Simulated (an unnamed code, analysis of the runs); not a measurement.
**A homologous series of junctions, from (CH2)3 chain with methyl sulfide ends, between Au (111) faces with adatoms**

How fast does the conductance fall as the molecule grows?

Method: DFT PBE, plane waves, PAW; relaxation of a junction, electrodes held but for their tips, in the first sound run; inputs show where later runs differ, in the unnamed code.

Most raw output is cut from this account.

## (1) The structure

The cell holds 93 atoms: 74 Au, 2 S, 5 C and 12 H. Its edges and angles: a = 8.825 Å, b = 8.825 Å, c = 30.502 Å, α = 90.0°, β = 90.0°, γ = 60.0°. Electrodes: Au (111) 3x3 face with an adatom; the apex atoms were set 9.223 Å apart; the free molecule is CSCCCSC. Regions: lower lead, 37 atoms (37 Au); bridge, 19 atoms (2 S, 5 C and 12 H); upper lead, 37 atoms (37 Au). The structure is stacked along c, and the current runs across the ab planes.

## (2) Relaxation of the scattering region, 93 atoms, molecule alkane C3, methyl sulfide ends, units 3

The bridge and the electrodes' tips relax, while 72 atoms stay at the lead's spacing, so that the ends still repeat as a lead.

File input.yaml:

```yaml
crystal:
  lattice:
    - [8.8246926292, 0.0, 0.0]
    - [4.4123463146, 7.6424079975, 0.0]
    - [0.0, 0.0, 30.5022640283]
  atoms:
    - { symbol: Au, position: [0.722222222, 0.722222222, 0.0] }
    - { symbol: Au, position: [0.722222222, 0.055555556, 0.0] }
    - { symbol: Au, position: [0.722222222, 0.388888889, 0.0] }
    - { symbol: Au, position: [0.055555556, 0.722222222, 0.0] }
    - { symbol: Au, position: [0.055555556, 0.055555556, 0.0] }
    - { symbol: Au, position: [0.055555556, 0.388888889, 0.0] }
    - { symbol: Au, position: [0.388888889, 0.722222222, 0.0] }
    - { symbol: Au, position: [0.388888889, 0.055555556, 0.0] }
    - { symbol: Au, position: [0.388888889, 0.388888889, 0.0] }
    - { symbol: Au, position: [0.833333333, 0.833333333, 0.078740946] }
    - { symbol: Au, position: [0.833333333, 0.166666667, 0.078740946] }
    - { symbol: Au, position: [0.833333333, 0.5, 0.078740946] }
    - { symbol: Au, position: [0.166666667, 0.833333333, 0.078740946] }
    - { symbol: Au, position: [0.166666667, 0.166666667, 0.078740946] }
    - { symbol: Au, position: [0.166666667, 0.5, 0.078740946] }
    - { symbol: Au, position: [0.5, 0.833333333, 0.078740946] }
    - { symbol: Au, position: [0.5, 0.166666667, 0.078740946] }
    - { symbol: Au, position: [0.5, 0.5, 0.078740946] }
    - { symbol: Au, position: [0.944444444, 0.944444444, 0.157481892] }
    - { symbol: Au, position: [0.944444444, 0.277777778, 0.157481892] }
    - { symbol: Au, position: [0.944444444, 0.611111111, 0.157481892] }
    - { symbol: Au, position: [0.277777778, 0.944444444, 0.157481892] }
    - { symbol: Au, position: [0.277777778, 0.277777778, 0.157481892] }
    - { symbol: Au, position: [0.277777778, 0.611111111, 0.157481892] }
    - { symbol: Au, position: [0.611111111, 0.944444444, 0.157481892] }
    - { symbol: Au, position: [0.611111111, 0.277777778, 0.157481892] }
    - { symbol: Au, position: [0.611111111, 0.611111111, 0.157481892] }
    - { symbol: Au, position: [0.055555556, 0.055555556, 0.236222838] }
    - { symbol: Au, position: [0.055555556, 0.388888889, 0.236222838] }
    - { symbol: Au, position: [0.055555556, 0.722222222, 0.236222838] }
[... 57 atom lines left out ...]
    - { symbol: Au, position: [0.944444444, 0.611111111, 0.921259054] }
    - { symbol: Au, position: [0.944444444, 0.944444444, 0.921259054] }
    - { symbol: Au, position: [0.944444444, 0.277777778, 0.921259054] }
    - { symbol: Au, position: [0.277777778, 0.611111111, 0.921259054] }
    - { symbol: Au, position: [0.277777778, 0.944444444, 0.921259054] }
    - { symbol: Au, position: [0.277777778, 0.277777778, 0.921259054] }
kpoints:
  mp_grid: { grid: [2, 2, 1] }
scf:
  occupations: { method: fermi_dirac, width: 0.1 }
hamiltonian:
  xc: pbe
relax:
  constraints:
    - { sites: [0, 1, 2, 3, 4, 5, 6, 7, 8, 9, 10, 11, 12, 13, 14, 15, 16, 17, 18, 19, 20, 21, 22, 23, 24, 25, 26, 27, 28, 29, 30, 31, 32, 33, 34, 35, 57, 58, 59, 60, 61, 62, 63, 64, 65, 66, 67, 68, 69, 70, 71, 72, 73, 74, 75, 76, 77, 78, 79, 80, 81, 82, 83, 84, 85, 86, 87, 88, 89, 90, 91, 92] }
  f_tol: 0.05
  max_steps: 35
```

The run is started by

```sh
$ dft run input.yaml --threads 16 --pin off --max-ram 61440MiB --backend cuda --events-out ev --progress --plain --runs-dir out --max-vram 78GiB
```

Wall time 18 s (1 × NVIDIA GB200 with 16 threads of Arm Neoverse V2, shared host); peak memory 1.8 GiB.

Relaxation path:

| step | energy less that of the first step (eV) | largest force component (eV/Å) |
| --- | --- | --- |
| 1 | 0.0000 | 0.4442 |
| 2 | -0.0655 | 0.6360 |
| 3 | -0.1177 | 0.1447 |
| 4 | 0.0045 | 1.3538 |
| 5 | -0.1341 | 0.0630 |
| 6 | -0.1429 | 0.0670 |
| 7 | -0.1500 | 0.0353 |
| 8 | -0.1527 | 0.0473 |
| 9 | -0.1541 | 0.0292 |
| 10 | -0.1558 | 0.0236 |

Relaxation step 4 was tried and not accepted.

The atoms that moved most (Å):

| atom | dx | dy | dz | length |
| --- | --- | --- | --- | --- |
| H48 | 0.062 | 0.671 | 0.001 | 0.673 |
| H52 | 0.061 | 0.653 | 0.053 | 0.658 |
| H51 | 0.186 | 0.518 | 0.028 | 0.551 |
| C42 | 0.047 | 0.523 | 0.040 | 0.526 |
| C41 | 0.107 | 0.505 | 0.024 | 0.517 |
| C40 | 0.047 | 0.514 | 0.003 | 0.516 |
| H53 | -0.095 | 0.485 | 0.147 | 0.515 |
| H49 | -0.119 | 0.465 | -0.126 | 0.497 |

This step gave:

```yaml
energy_at_zero_smearing: -976293.4618 eV
```

The largest force component on a free atom ends at 0.024 eV/Å, under the limit of 0.05. The apex atoms end 9.36 Å apart, and their nearest bridge atoms lie at 2.36 Å (Au–S) and 2.36 Å (Au–S).

## (3) Transmission, 93 atoms, molecule alkane C3, methyl sulfide ends, units 3

This step: DFT PBE, plane waves, PAW; transmission of a junction between electrodes (unnamed code).

The cell is now read as a scatterer between two semi-infinite leads, named by two sites one period apart. The scattering states in its self-consistent potential are matched to the leads' states at each energy. A mesh across the current samples the surface zone of the faces.

Changes to input.yaml since step 2:

```diff
@@ -44,3 +44,3 @@
 kpoints:
-  mp_grid: { grid: [2, 2, 1] }
+  mp_grid: { grid: [4, 4, 1] }
 scf:
@@ -49,6 +49,7 @@
   xc: pbe
-relax:
-  constraints:
-    - { sites: [0, 1, 2, 3, 4, 5, 6, 7, 8, 9, 10, 11, 12, 13, 14, 15, 16, 17, 18, 19, 20, 21, 22, 23, 24, 25, 26, 27, 28, 29, 30, 31, 32, 33, 34, 35, 57, 58, 59, 60, 61, 62, 63, 64, 65, 66, 67, 68, 69, 70, 71, 72, 73, 74, 75, 76, 77, 78, 79, 80, 81, 82, 83, 84, 85, 86, 87, 88, 89, 90, 91, 92] }
-  f_tol: 0.05
-  max_steps: 35
+output:
+  transmission: { leads: [[84, 0]], e_range: [-0.7, 0.7], de: 0.035, kmesh: [4, 4] }
+  dos: { projected: true, e_range: [-5, 4] }
+  write_potential: true
+  write_density: true
+  volumetric_format: npy
```

Atom lines that are left out differ too.

It took 3.1 min on 1 × NVIDIA GB200 with 16 threads; peak memory 18 GiB.

Numbers from this step:

| Item | Value |
| --- | --- |
| energy at zero smearing | -976295.7412 eV |
| transmission at the energy nearest the Fermi level, one spin | 0.008324 |
| step of the lead's Hamiltonian | 23.6 meV |
| conductance of the junction | 0.008375 G₀ |
| conductance of the bulk lead, a 3×3 cell, mean over the mesh | 7.681 G₀ |
| channels of the bulk lead, one spin, mean over the mesh | 7.688 |

Transmission, one spin against energy, zero at the Fermi level:

```
energy (eV)  transmission, one spin
     -0.700                 0.00817
     -0.665                 0.00832
     -0.630                 0.00861
     -0.595                 0.00916
     -0.560                  0.0102
     -0.525                  0.0121
     -0.490                  0.0145
     -0.420                  0.0115
     -0.385                 0.00910
     -0.350                 0.00815
     -0.315                 0.00788
     -0.280                 0.00784
     -0.245                 0.00787
     -0.210                 0.00790
     -0.175                 0.00796
     -0.140                 0.00801
     -0.105                 0.00805
     -0.070                 0.00813
     -0.035                 0.00820
      0.000                 0.00832
      0.035                 0.00848
      0.070                 0.00880
      0.105                 0.00905
      0.140                 0.00963
      0.175                  0.0106
      0.210                  0.0145
      0.245                  0.0181
      0.280                 0.00885
      0.315                 0.00602
      0.350                 0.00524
      0.385                 0.00497
      0.420                 0.00486
      0.490                 0.00482
      0.525                 0.00487
      0.560                 0.00487
      0.595                 0.00493
      0.630                 0.00500
      0.665                 0.00510
      0.700                 0.00516
```

Table of open channels of the lead, one spin by energy, zero at the Fermi level:

```
energy (eV)  open channels of the lead, one spin
     -0.700                                 5.69
     -0.665                                 5.81
     -0.595                                 5.81
     -0.560                                 5.81
     -0.490                                 5.81
     -0.455                                 5.81
     -0.420                                 6.56
     -0.350                                 6.56
     -0.315                                 7.31
     -0.280                                 7.69
     -0.210                                 7.69
     -0.175                                 7.69
     -0.105                                 7.69
     -0.070                                 7.69
     -0.035                                 7.69
      0.000                                 7.69
      0.035                                 7.69
      0.070                                 7.69
      0.105                                 7.69
      0.175                                 7.69
      0.210                                 7.69
      0.280                                 7.31
      0.315                                 7.31
      0.350                                 7.31
      0.420                                 7.31
      0.455                                 7.31
      0.490                                 7.31
      0.560                                 7.31
      0.595                                 7.31
      0.665                                 7.31
      0.700                                 7.31
```

The planar mean of the electrostatic potential energy, less the Fermi level oscillates, so the rows of the table below give means over windows of 2.47 Å about each position, cut where the curve ends. Its first 14 maxima inside the range that stand out by 2 % of the span (Å: eV): 1.1: 0.823, 3.5: 0.835, 6.1: 0.893, 8.8: 2.82, 10.3: 2.78, 12.3: 1.90, 13.4: 2.21, 14.8: 2.13, 16.0: 2.01, 17.7: 2.66, 19.5: 2.89, 22.2: 0.834, 24.4: 0.849, 26.8: 0.832. Its minima: 2.4: -16.2, 4.9: -15.8, 7.3: -15.6, 9.5: 2.14, 11.3: 0.538, 12.7: 0.983, 14.1: 0.901, 15.3: 1.11, 16.9: 0.486, 18.6: 2.12, 20.9: -16.0, 23.3: -16.2, 25.7: -16.2, 28.0: -15.8.

Planar mean of the electrostatic potential energy, less the Fermi level against z; means over each step:

z (Å), planar mean of the electrostatic potential energy, less the Fermi level (eV) and a bar from the least value:
```
     1.24       -8.1 
     3.71       -8.0 
     6.17       -8.0 
     8.64       -0.8 #####################
    11.11        1.7 ############################
    13.58        1.6 ############################
    16.05        1.3 ###########################
    18.52        2.4 ##############################
    20.99       -7.3 ##
    23.46       -7.6 #
    25.93       -7.6 #
    28.40       -7.7 #
```

By hand: the program gives 9.6222 × 10^11 S/m² over the cell's cross-section of 67.44 Å² = 6.744 × 10^-19 m², so one cell conducts 6.489 × 10^-7 S. Divided by G0 = 2e²/h = 7.748 × 10^-5 S this is 0.00838 G0, a resistance of 1541 kΩ.

The conductance is 0.00838 G₀. The value hangs on where a semilocal functional puts the molecule's levels, which is known only roughly. The lead's Hamiltonian steps by 23.6 meV, which the program lets pass, though it counts in the error estimate. The largest term of the program's error estimate is 48 %, from the k-mesh.

## (4) Landauer integrals, 93 atoms

This step: Landauer integrals over the computed T(E), interpolated linearly between its energies (analysis of the runs above).

Conductance and thermopower are moments of T(E) over the thermal window; sliding the window along E stands for a gate that leaves T(E) rigid.

This step gave:

| Item | Value |
| --- | --- |
| conductance at 300 K, interpolated from T(E) | 0.008381 G₀ |
| thermopower at 300 K | -4.478 μV/K |
| Lorenz number over L0 | 1.025 |

T(E) held rigid; rough near sharp steps of T(E). Conductance at 300 K against shift of the leads' level:

```csv
shift of the leads' level (eV),conductance at 300 K (G₀)
-0.350,0.00876
-0.300,0.00806
-0.250,0.00791
-0.200,0.00793
-0.150,0.00800
-0.100,0.00808
-0.050,0.00820
0.000,0.00838
0.050,0.00870
0.100,0.00930
0.150,0.0106
0.200,0.0127
0.250,0.0126
0.300,0.00871
0.350,0.00603
```

T(E) held rigid; rough near sharp steps of T(E). The thermopower at 300 K by shift of the leads' level:

```
shift of the leads' level (eV)  thermopower at 300 K (μV/K)
                        -0.350                         19.8
                        -0.300                         7.43
                        -0.250                         1.27
                        -0.200                       -0.722
                        -0.150                        -1.30
                        -0.100                        -1.81
                        -0.050                        -2.71
                         0.000                        -4.48
                         0.050                        -7.76
                         0.100                        -14.1
                         0.150                        -22.9
                         0.200                        -14.8
                         0.250                         25.6
                         0.300                         56.7
                         0.350                         40.9
```

The two levels move by half the bias each and T(E) is held rigid. The current from the zero-bias T(E) by bias:

```csv
bias (V),current from the zero-bias T(E) (μA)
0.000,0
0.100,0.0651
0.200,0.131
0.300,0.201
0.400,0.277
0.500,0.358
0.600,0.430
0.700,0.490
0.800,0.549
```

By hand, Mott's formula: S = −(π²k²T/3e) d ln T/dE, and π²k²T/3e = 7.33 μV/K × eV at 300 K. The computed T is 0.00813 at -0.070 eV and 0.00880 at +0.070 eV, so d ln T/dE ≈ 0.561 per eV and S ≈ -4.11 μV/K, against -4.48 from the integrals.

The thermopower is -4.48 μV/K. The Lorenz ratio is 1.03, where the Wiedemann-Franz law gives 1. These values rest on a semilocal level alignment and on the mesh across the current. Moving the level by up to 0.1 eV either way gives -14 to -1.8 μV/K.

## (5) Relaxing the junction, 99 atoms, molecule alkane C5, methyl sulfide ends, units 5

This step: DFT PBE, plane waves, PAW; relaxation of a junction, electrodes held but for their tips (unnamed code).

System of this step: (CH2)5 chain with methyl sulfide ends, between Au (111) faces with adatoms. The cell holds 99 atoms: 74 Au, 2 S, 7 C and 16 H. Its edges and angles: a = 8.825 Å, b = 8.825 Å, c = 32.635 Å, α = 90.0°, β = 90.0°, γ = 60.0°. Electrodes: Au (111) 3x3 face with an adatom; the apex atoms were set 11.355 Å apart; the free molecule is CSCCCCCSC. Regions: lower lead, 37 atoms (37 Au); bridge, 25 atoms (2 S, 7 C and 16 H); upper lead, 37 atoms (37 Au). The structure is stacked along c, and the current runs across the ab planes.

File input.yaml:

```yaml
crystal:
  lattice:
    - [8.8246926292, 0.0, 0.0]
    - [4.4123463146, 7.6424079975, 0.0]
    - [0.0, 0.0, 32.6347339312]
  atoms:
    - { symbol: Au, position: [0.722222222, 0.722222222, 0.0] }
    - { symbol: Au, position: [0.722222222, 0.055555556, 0.0] }
    - { symbol: Au, position: [0.722222222, 0.388888889, 0.0] }
    - { symbol: Au, position: [0.055555556, 0.722222222, 0.0] }
    - { symbol: Au, position: [0.055555556, 0.055555556, 0.0] }
    - { symbol: Au, position: [0.055555556, 0.388888889, 0.0] }
    - { symbol: Au, position: [0.388888889, 0.722222222, 0.0] }
    - { symbol: Au, position: [0.388888889, 0.055555556, 0.0] }
    - { symbol: Au, position: [0.388888889, 0.388888889, 0.0] }
    - { symbol: Au, position: [0.833333333, 0.833333333, 0.073595732] }
    - { symbol: Au, position: [0.833333333, 0.166666667, 0.073595732] }
    - { symbol: Au, position: [0.833333333, 0.5, 0.073595732] }
    - { symbol: Au, position: [0.166666667, 0.833333333, 0.073595732] }
    - { symbol: Au, position: [0.166666667, 0.166666667, 0.073595732] }
    - { symbol: Au, position: [0.166666667, 0.5, 0.073595732] }
    - { symbol: Au, position: [0.5, 0.833333333, 0.073595732] }
    - { symbol: Au, position: [0.5, 0.166666667, 0.073595732] }
    - { symbol: Au, position: [0.5, 0.5, 0.073595732] }
    - { symbol: Au, position: [0.944444444, 0.944444444, 0.147191463] }
    - { symbol: Au, position: [0.944444444, 0.277777778, 0.147191463] }
    - { symbol: Au, position: [0.944444444, 0.611111111, 0.147191463] }
    - { symbol: Au, position: [0.277777778, 0.944444444, 0.147191463] }
    - { symbol: Au, position: [0.277777778, 0.277777778, 0.147191463] }
    - { symbol: Au, position: [0.277777778, 0.611111111, 0.147191463] }
    - { symbol: Au, position: [0.611111111, 0.944444444, 0.147191463] }
    - { symbol: Au, position: [0.611111111, 0.277777778, 0.147191463] }
    - { symbol: Au, position: [0.611111111, 0.611111111, 0.147191463] }
    - { symbol: Au, position: [0.055555556, 0.055555556, 0.220787195] }
    - { symbol: Au, position: [0.055555556, 0.388888889, 0.220787195] }
    - { symbol: Au, position: [0.055555556, 0.722222222, 0.220787195] }
[... 63 atom lines left out ...]
    - { symbol: Au, position: [0.944444444, 0.611111111, 0.926404268] }
    - { symbol: Au, position: [0.944444444, 0.944444444, 0.926404268] }
    - { symbol: Au, position: [0.944444444, 0.277777778, 0.926404268] }
    - { symbol: Au, position: [0.277777778, 0.611111111, 0.926404268] }
    - { symbol: Au, position: [0.277777778, 0.944444444, 0.926404268] }
    - { symbol: Au, position: [0.277777778, 0.277777778, 0.926404268] }
kpoints:
  mp_grid: { grid: [2, 2, 1] }
scf:
  occupations: { method: fermi_dirac, width: 0.1 }
hamiltonian:
  xc: pbe
relax:
  constraints:
    - { sites: [0, 1, 2, 3, 4, 5, 6, 7, 8, 9, 10, 11, 12, 13, 14, 15, 16, 17, 18, 19, 20, 21, 22, 23, 24, 25, 26, 27, 28, 29, 30, 31, 32, 33, 34, 35, 63, 64, 65, 66, 67, 68, 69, 70, 71, 72, 73, 74, 75, 76, 77, 78, 79, 80, 81, 82, 83, 84, 85, 86, 87, 88, 89, 90, 91, 92, 93, 94, 95, 96, 97, 98] }
  f_tol: 0.05
  max_steps: 35
```

The job ended after 13 s (1 × NVIDIA GB200 with 16 threads; peak memory 1.9 GiB; 40 s of CPU time).

The steps of the relaxation:

```csv
step,energy less that of the first step (eV),largest force component (eV/Å)
1,0.0000,0.6337
2,-0.0815,0.6088
3,-0.1214,0.1453
4,-0.0312,1.0155
5,-0.1286,0.0540
6,-0.1342,0.0383
```

Relaxation step 4 was tried and not accepted.

The atoms that moved most (Å):

```
atom     dx      dy      dz  length
 H62  0.006   0.015   0.293   0.293
 H48  0.255   0.060  -0.129   0.292
 S38  0.240  -0.091   0.055   0.262
 H51  0.170  -0.149   0.094   0.245
 H61  0.107  -0.068   0.184   0.223
 C40  0.153  -0.124   0.105   0.223
 H50  0.118  -0.136   0.105   0.208
 H54  0.102   0.009   0.175   0.203
```

The largest force component on a free atom ends at 0.038 eV/Å, under the limit of 0.05. The apex atoms end 11.46 Å apart, and their nearest bridge atoms lie at 2.39 Å (Au–S) and 2.37 Å (Au–S).

## (6) Transmission between the leads, 99 atoms, molecule alkane C5, methyl sulfide ends, units 5

This step: DFT PBE, plane waves, PAW; transmission of a junction between electrodes (unnamed code).

The transmission is computed for this geometry in the same way.

Changes to input.yaml since step 5:

```diff
@@ -44,3 +44,3 @@
 kpoints:
-  mp_grid: { grid: [2, 2, 1] }
+  mp_grid: { grid: [4, 4, 1] }
 scf:
@@ -49,6 +49,7 @@
   xc: pbe
-relax:
-  constraints:
-    - { sites: [0, 1, 2, 3, 4, 5, 6, 7, 8, 9, 10, 11, 12, 13, 14, 15, 16, 17, 18, 19, 20, 21, 22, 23, 24, 25, 26, 27, 28, 29, 30, 31, 32, 33, 34, 35, 63, 64, 65, 66, 67, 68, 69, 70, 71, 72, 73, 74, 75, 76, 77, 78, 79, 80, 81, 82, 83, 84, 85, 86, 87, 88, 89, 90, 91, 92, 93, 94, 95, 96, 97, 98] }
-  f_tol: 0.05
-  max_steps: 35
+output:
+  transmission: { leads: [[90, 0]], e_range: [-0.7, 0.7], de: 0.035, kmesh: [4, 4] }
+  dos: { projected: true, e_range: [-5, 4] }
+  write_potential: true
+  write_density: true
+  volumetric_format: npy
```

Atom lines that are left out differ too.

Run time: 4.1 min. Hardware: 1 × NVIDIA GB200 with 16 threads; peak memory 19 GiB.

The conductance is 1.3e-4 G₀. The conductance is 0.015 times that of the last run that gave one. This chain holds gauche bonds, so it is not the stretched conformer. The lead's Hamiltonian steps by 24.6 meV, which the program lets pass, though it counts in the error estimate. The largest term of the program's error estimate is 473 %, from band edges of the leads and from resonances.

## (7) Conductance and thermopower from T(E), 99 atoms

This step: Landauer integrals over the computed T(E), interpolated linearly between its energies (analysis of the runs above).

The thermopower is -14.4 μV/K. The Lorenz ratio is 1.04, where the Wiedemann-Franz law gives 1. These values rest on a semilocal level alignment and on the mesh across the current. Moving the level by up to 0.1 eV either way gives -26 to -11 μV/K.

[end of part 1 of 2]

[Logs are printed without paths, hosts, clocks, repeated set-up lines and the standing remarks that a program may print on its own settings, such as how far it seeks lower states.]

[Hosts, paths, dates, database ids (printed as entryN), source tags and the programs' standing remarks are cut or masked in the printed files.]
